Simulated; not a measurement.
# What other settings do to the phonons of TiSi (model cell, started as CsCl type)

Wanted: the effect of changed and faulty phonon settings on TiSi (model cell, started as CsCl type).

Method: DFT PBEsol, scalar-relativistic, plane waves, PAW.

Most raw output is cut from this account.

The structure was built from a prototype and need not be the compound's stable phase.

### Step 1. The starting structure

Symmetry: Pm-3m, No. 221, cubic system. The conventional cell has a = 3.079 Å, b = 3.079 Å, c = 3.079 Å, α = 90.00°, β = 90.00°, γ = 90.00°. Nearest to Ti lie 8 Si at 2.67 Å. Si has 8 Ti at 2.67 Å nearest. Farther neighbours are not listed.

As a file:

```cif
data_structure
_symmetry_space_group_name_H-M 'Pm-3m'
_symmetry_Int_Tables_number 221
_cell_length_a 3.0785
_cell_length_b 3.0785
_cell_length_c 3.0785
_cell_angle_alpha 90.000
_cell_angle_beta 90.000
_cell_angle_gamma 90.000
_cell_volume 29.18
loop_
_atom_site_label
_atom_site_type_symbol
_atom_site_symmetry_multiplicity
_atom_site_Wyckoff_symbol
_atom_site_fract_x
_atom_site_fract_y
_atom_site_fract_z
_atom_site_occupancy
Ti1 Ti 1 a 0.00000 0.00000 0.00000 1
Si1 Si 1 b 0.50000 0.50000 0.50000 1
```

### Step 2. Response at finite wavevector

The cell comes from relaxations at this level that are not shown. Stability and thermal properties need the whole zone. Linear response on a 4×4×4 q mesh gives force constants as far as a supercell of that size would.

input.yaml

```yaml
crystal:
  lattice:
    - [3.0785452698, 0.0, 0.0]
    - [0.0, 3.0785452698, 0.0]
    - [0.0, 0.0, 3.0785452698]
  atoms:
    - { symbol: Ti, position: [0.0, 0.0, 0.0] }
    - { symbol: Si, position: [0.5, 0.5, 0.5] }
kpoints:
  mp_grid: { grid: [12, 12, 12] }
hamiltonian:
  xc: pbesol
scf:
  occupations: { method: methfessel_paxton, width: 0.15 }
output:
  eigenvalues: true
phonons:
  method: dfpt
  qmesh: [4, 4, 4]
  temperatures: { t_max: 1000, t_step: 50 }
  qpath:
    path:
      - [[0.0, 0.0, 0.0], [0.0, 0.5, 0.0], [0.5, 0.5, 0.0], [0.0, 0.0, 0.0], [0.5, 0.5, 0.5], [0.0, 0.5, 0.0]]
      - [[0.5, 0.5, 0.5], [0.5, 0.5, 0.0]]
    npoints: 10
```

Command:

```
> dft run input.yaml --threads 4 --pin off --max-ram 7168MiB --backend cpu --events-out ev --progress --plain --runs-dir out
```

Run time: 2 min. Hardware: 4 threads of Arm Neoverse V2, shared host; peak memory 1.2 GiB.

Numbers from this step:

- volume per atom: 14.59 Å³
- gap on the k-mesh: 0 eV
- sum-rule residual before enforcement: 8.26e-6 eV/Å²
- lowest frequency on the path: -193.6 cm⁻¹
- point group: m-3m
- highest frequency on the path or at a solved wavevector: 304.8 cm⁻¹
- highest optical mode at the zone centre (no LO-TO term): 275.6 cm⁻¹
- lowest optical zone-centre mode: 275.6 cm⁻¹
- lowest mode on the q mesh (acoustic modes at Γ apart): -193.6 cm⁻¹

Frequencies (cm⁻¹) solved at each irreducible wavevector; negative means imaginary. Frequencies by wavevector, by row:

```csv
q in reciprocal lattice units,star,mode 1,mode 2,mode 3,mode 4,mode 5,mode 6
0 0 0,1,0,0,0,275.6,275.6,275.6
0 0 0.25,6,-119.4,-119.4,-108,261.2,261.2,279
0 0 -0.5,3,-114.3,-114.3,167,181.8,188.5,188.5
0 0.25 0.25,12,-193.6,-56.3,148.6,182.6,253.7,301.2
0 0.25 -0.5,12,-140.4,-94.8,107.8,203.6,266.8,271.4
0 -0.5 -0.5,3,-191.4,-191.4,130.6,176,304.8,304.8
0.25 0.25 0.25,8,-146,-146,83.8,242.2,264.8,264.8
0.25 0.25 -0.5,12,-127.2,-111.7,128.7,175.9,265.8,274.1
0.25 -0.5 -0.5,6,-110.2,-110.2,158,173.7,256.5,256.5
-0.5 -0.5 -0.5,1,80.9,80.9,80.9,164.6,164.6,164.6
```

Symmetry leaves 10 wavevectors to solve. The lowest mode among them, the acoustic zeros apart, lies at q = (0, 0.25, 0.25) and is imaginary, 193.6i cm⁻¹, so the energy falls along it.

### Step 3. Test: listed wavevectors

The change under test: listed wavevectors. Wavevectors can be solved one by one, with no interpolation.

input.yaml, the sections that differ from step 2:

```yaml
phonons:
  method: dfpt
  qpoints: [[0.5, 0, 0], [0.5, 0.5, 0], [0.25, 0, 0]]
# crystal, kpoints, hamiltonian, scf, output: as in step 2
```

Run time: 31 s. Hardware: 4 threads; peak memory 0.8 GiB.

Frequencies (cm⁻¹) solved at each listed wavevector; negative means imaginary. Points related by symmetry give equal rows. Frequencies by wavevector, by row:

```csv
q in reciprocal lattice units,mode 1,mode 2,mode 3,mode 4,mode 5,mode 6
0.5 0 0,-114.3,-114.3,167,181.8,188.5,188.5
0.5 0.5 0,-191.4,-191.4,130.6,176,304.8,304.8
0.25 0 0,-119.4,-119.4,-108,261.2,261.2,279
```

Patterns of degenerate modes are one choice out of their space. Modes at Γ, with each element's share of the kinetic energy:

```csv
mode,frequency (cm⁻¹),symmetry,Ti %,Si %
1,0.0,acoustic,63,37
2,0.0,acoustic,63,37
3,0.0,acoustic,63,37
4,275.6,T1u,37,63
5,275.6,T1u,37,63
6,275.6,T1u,37,63
```

Displacements in mode 5 (275.6 cm⁻¹), the largest set to 1:
```
Ti1  0.00 -0.39 -0.59
Si2  0.00  0.66  1.00
```

Solved one by one, the lowest modes are -114.3 cm⁻¹ at q = (0.5, 0, 0), -191.4 cm⁻¹ at q = (0.5, 0.5, 0) and -119.4 cm⁻¹ at q = (0.25, 0, 0).

### Step 4. Test: response accuracy high

The change under test: response accuracy high. The key sets when the response loops end. Against the base run the input also has a 2×2×2 q mesh.

input.yaml, the sections that differ from step 3:

```yaml
phonons:
  method: dfpt
  qmesh: [2, 2, 2]
  temperatures: { t_max: 1000, t_step: 50 }
  qpath:
    path:
      - [[0.0, 0.0, 0.0], [0.0, 0.5, 0.0], [0.5, 0.5, 0.0], [0.0, 0.0, 0.0], [0.5, 0.5, 0.5], [0.0, 0.5, 0.0]]
      - [[0.5, 0.5, 0.5], [0.5, 0.5, 0.0]]
    npoints: 10
  response_accuracy: high
# crystal, kpoints, hamiltonian, scf, output: as in step 3
```

It took 24 s on 4 threads; peak memory 0.63 GiB.

This step gave:

```
sum-rule residual before enforcement                  : 9.74e-6 eV/Å²
lowest frequency on the path                          : -191.4 cm⁻¹
lowest mode on the q mesh (acoustic modes at Γ apart) : -191.4 cm⁻¹
```

Frequencies (cm⁻¹) solved at each irreducible wavevector; negative means imaginary. Frequencies by wavevector, by row:

```csv
q in reciprocal lattice units,star,mode 1,mode 2,mode 3,mode 4,mode 5,mode 6
0 0 0,1,0,0,0,275.6,275.6,275.6
0 0 -0.5,3,-114.3,-114.3,167,181.8,188.5,188.5
0 -0.5 -0.5,3,-191.4,-191.4,130.6,176,304.8,304.8
-0.5 -0.5 -0.5,1,80.9,80.9,80.9,164.6,164.6,164.6
```

Patterns of degenerate modes are one choice out of their space. Modes at Γ, with each element's share of the kinetic energy:

```csv
mode,frequency (cm⁻¹),symmetry,Ti %,Si %
1,0.0,acoustic,63,37
2,0.0,acoustic,63,37
3,0.0,acoustic,63,37
4,275.6,T1u,37,63
5,275.6,T1u,37,63
6,275.6,T1u,37,63
```

With response accuracy high the modes at Γ move by less than 0.1 cm⁻¹.

### Step 5. Test: a larger cell

The change under test: a larger cell. A larger cell should soften most modes. Against the base run the input also has a 2×2×2 q mesh and a cap on SCF iterations.

Edit input.yaml of step 4 so:

```diff
@@ -2,5 +2,5 @@
   lattice:
-    - [3.0785452698, 0.0, 0.0]
-    - [0.0, 3.0785452698, 0.0]
-    - [0.0, 0.0, 3.0785452698]
+    - [3.263257986, 0.0, 0.0]
+    - [0.0, 3.263257986, 0.0]
+    - [0.0, 0.0, 3.263257986]
   atoms:
@@ -14,2 +14,3 @@
   occupations: { method: methfessel_paxton, width: 0.15 }
+  max_iter: 50
 output:
@@ -25,2 +26 @@
     npoints: 10
-  response_accuracy: high
```

It took 24 s on 4 threads; peak memory 0.68 GiB.

The run finished. A setting was moved off its sound value on purpose, so it serves as a test and not as the result.

The fault put into the input: a cell 6 % too long on each side.

### Step 6. Outcome

| Item | Value |
| --- | --- |
| highest optical mode at the zone centre (no LO-TO term), base | 276 cm⁻¹ |
| lowest optical zone-centre mode, base | 276 cm⁻¹ |
| highest optical mode at the zone centre (no LO-TO term), listed wavevectors | 276 cm⁻¹ |
| lowest optical zone-centre mode, listed wavevectors | 276 cm⁻¹ |
| highest optical mode at the zone centre (no LO-TO term), response accuracy high | 276 cm⁻¹ |
| lowest optical zone-centre mode, response accuracy high | 276 cm⁻¹ |

**Reading.** Of the tests that ran, the largest move (108.9 cm⁻¹) comes with a larger cell. Solved one by one, the lowest modes are -114.3 cm⁻¹ at q = (0.5, 0, 0), -191.4 cm⁻¹ at q = (0.5, 0.5, 0) and -119.4 cm⁻¹ at q = (0.25, 0, 0). With response accuracy high the modes at Γ move by less than 0.1 cm⁻¹. With a larger cell the modes at Γ move by up to 108.9 cm⁻¹, and the result is not to be trusted. The base run itself has imaginary modes: it ran to its end, but the structure is not a minimum. With no gap, or one that is small against the smearing, the frequencies hang on the k mesh and the smearing, most of all near Kohn anomalies. The starting cell was built on a prototype and not taken from a measurement, so the phase need not exist. These are harmonic frequencies at zero temperature: anharmonic shifts, linewidths and thermal expansion are left out.

[Logs are printed without paths, hosts, clocks, repeated set-up lines and the standing remarks that a program may print on its own settings, such as how far it seeks lower states.]

[Hosts, paths, dates, database ids (printed as entryN), source tags and the programs' standing remarks are cut or masked in the printed files.]
